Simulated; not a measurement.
Entries from a set of simulations; values are calculated unless marked as measured.

## Structural relaxation of random alloy of the zinc-blende GaAs-AlAs line, x = 0.125 (64 atoms)

The cell holds 64 atoms: 28 Ga, 32 As and 4 Al. Cell: a = 11.490 Å, b = 11.487 Å, c = 11.492 Å, α = 90.0°, β = 90.0°, γ = 90.0°. It derives from GaAs (zinc-blende GaAs-AlAs) and AlAs, repeated 2×2×2. zinc-blende GaAs-AlAs: 64 atoms, 4 of 32 Ga sites given to Al at random, cell and internal coordinates interpolated linearly between the end members (Vegard's rule), displaced by a Gaussian of 0.02 Å. Lattice constants are starting values near those of PBE; then relaxed.

```yaml
method: Kohn-Sham DFT, PBE, PAW (set soft_2), plane waves (and 3 further levels or steps)
program: unnamed code
settings_of_one_run: cutoff 420 eV, 1×1×1 k-mesh, Fermi-Dirac occupations, smearing width 0.025 eV, threads 4, repeats 1×1×1, PAW set soft 2
cost: 7 runs, 52 min in all on 4 threads of Intel Xeon at 2.50GHz (Skylake/Cascade Lake), shared host (the runs of this entry)
notes: One k-point samples the zone, so gaps and level spacings can miss the band edges. Between filled and empty levels lie 0.331 eV (at Γ alone); a semilocal functional tends to put such gaps too low. The host structure and its lattice constant were typed by rule, without a check against the phase diagram. Only the Γ point is sampled in the main run, in a cell whose shortest periodic width is 11 Å.
energy_change_in_the_relaxation: -4.934 meV/atom
r_m_s_displacement: 0.031 Å
largest_displacement: 0.066 Å
free_energy_per_atom: -4117.0088 eV/atom
density: 4.88 g/cm³
pressure: 0.03303 GPa
r_m_s_force_component: 0.00211 eV/Å
spacing_of_highest_filled_and_lowest_empty_level: 0.3307 eV
wall_time_of_the_7_dft_runs: 52 min
```

Relaxation lowers the energy by 4.93 meV/atom and moves atoms by 0.031 Å r.m.s.; the r.m.s. force component goes from 0.21 to 0.0021 eV/Å. Displacements are taken in the final cell, so they leave out its strain. By the final cutoffs no bond was broken or made. The cell shrank by 0.1 % in volume.

[Logs are printed without paths, hosts, clocks, repeated set-up lines and the standing remarks that a program may print on its own settings, such as how far it seeks lower states.]

[Hosts, paths, dates, database ids (printed as entryN), source tags and the programs' standing remarks are cut or masked in the printed files.]
